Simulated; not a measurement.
```
! title: Na3Y (built on the sites of a database entry of Li3Bi): phonons and vibrational spectra
! method: DFT LDA, scalar-relativistic, plane waves, PAW
! program: unnamed code
! settings of one run: cutoff 420 eV, 12×12×12 k-mesh, 4×4×4 q-mesh, Methfessel-Paxton occupations, smearing width 0.2 eV
! cost: 6 runs, 7.1 min in all on 8 threads of AMD EPYC 9R45, shared host (the runs of this entry)
! notes: The structure was built from a prototype and need not be the compound’s stable phase. The program’s warnings: phonon interpolation lacks quadrupole term and vibrations at or below zero. With no gap, or one that is small against the smearing, the frequencies hang on the k mesh and the smearing, most of all near Kohn anomalies. The starting cell was built on a prototype and not taken from a measurement, so the phase need not exist. These are harmonic frequencies at zero temperature: anharmonic shifts, linewidths and thermal expansion are left out.
! space group after relaxation (within 0.01 Å): Fm-3m
! volume per atom: 31.1 Å³
! electronic character: no gap on this mesh
! highest optical mode at the zone centre (no LO-TO term): 160 cm⁻¹
! lowest optical zone-centre mode: 118 cm⁻¹
! lowest mode on the q mesh (acoustic modes at Γ apart): -17.2 cm⁻¹
! highest frequency on the path or at a solved wavevector: 164 cm⁻¹
! imaginary modes on the 4×4×4 q mesh: yes
CELL_PARAMETERS angstrom
0.00000 3.96417 3.96417
3.96417 0.00000 3.96417
3.96417 3.96417 0.00000
ATOMIC_POSITIONS crystal
Na 0.75000 0.75000 0.75000
Na 0.50000 0.50000 0.50000
Na 0.25000 0.25000 0.25000
Y 0.00000 0.00000 0.00000
```

[Logs are printed without paths, hosts, clocks, repeated set-up lines and the standing remarks that a program may print on its own settings, such as how far it seeks lower states.]

[Hosts, paths, dates, database ids (printed as entryN), source tags and the programs' standing remarks are cut or masked in the printed files.]
